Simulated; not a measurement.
# Calculated records

**Generalised stacking fault on (110) of a LiCl-LiBr solid solution (56 atoms): support functions against a reference**

The cell holds 56 atoms: 28 Li, 10 Br and 18 Cl. Its edges and angles: a = 7.448 Å, b = 5.266 Å, c = 26.269 Å, α = 90.0°, β = 89.3°, γ = 90.0°. It derives from LiCl and LiBr. rock-salt LiCl (a = 5.2663 A), cell with z along [110], 2 x 1 x 7 periods; the third cell vector is tilted by 0.083 of 1/2[1-10] and lengthened by 0.2 A, so the cell holds one fault; displaced by a Gaussian of 0.01 A; 10 of 28 Cl sites given to Br at random (lattice constant by Vegard's rule between LiCl and LiBr). The structure's axis is c.

```yaml
method: Kohn-Sham DFT, PBE, PAW (set soft_2), plane waves (and 3 further levels or steps)
program: unnamed code
settings_of_one_run: cutoff 420 eV, 2×3×1 k-mesh, Fermi-Dirac occupations, smearing width 0.025 eV, threads 4, repeats 1×1×1
cost: 11 runs, 15 min in all on 4 threads of Arm Neoverse V2, shared host (the runs of this entry)
notes: The host structure and its lattice constant were typed by rule, without a check against the phase diagram.
free_energy_per_atom: -948.0298 eV/atom
density: 2.63 g/cm³
pressure: 0.3248 GPa
r_m_s_force_component: 0.09315 eV/Å
spacing_of_highest_filled_and_lowest_empty_level: 5.44 eV
wall_time_of_the_11_dft_runs: 15 min
```

Against plane waves at 420 eV, the forces differ by 0.1 meV/Å (0.11 %) with support functions medium, and by 0.031 meV/Å in the closest run (support functions high). At 56 atoms the fastest of the runs at a preset level, support functions low, takes roughly 1.3 times the time of plane waves (whose run also made extra analyses, so the like-for-like ratio is larger), in 13 SCF cycles against 7.

[Logs are printed without paths, hosts, clocks, repeated set-up lines and the standing remarks that a program may print on its own settings, such as how far it seeks lower states.]

[Hosts, paths, dates, database ids (printed as entryN), source tags and the programs' standing remarks are cut or masked in the printed files.]
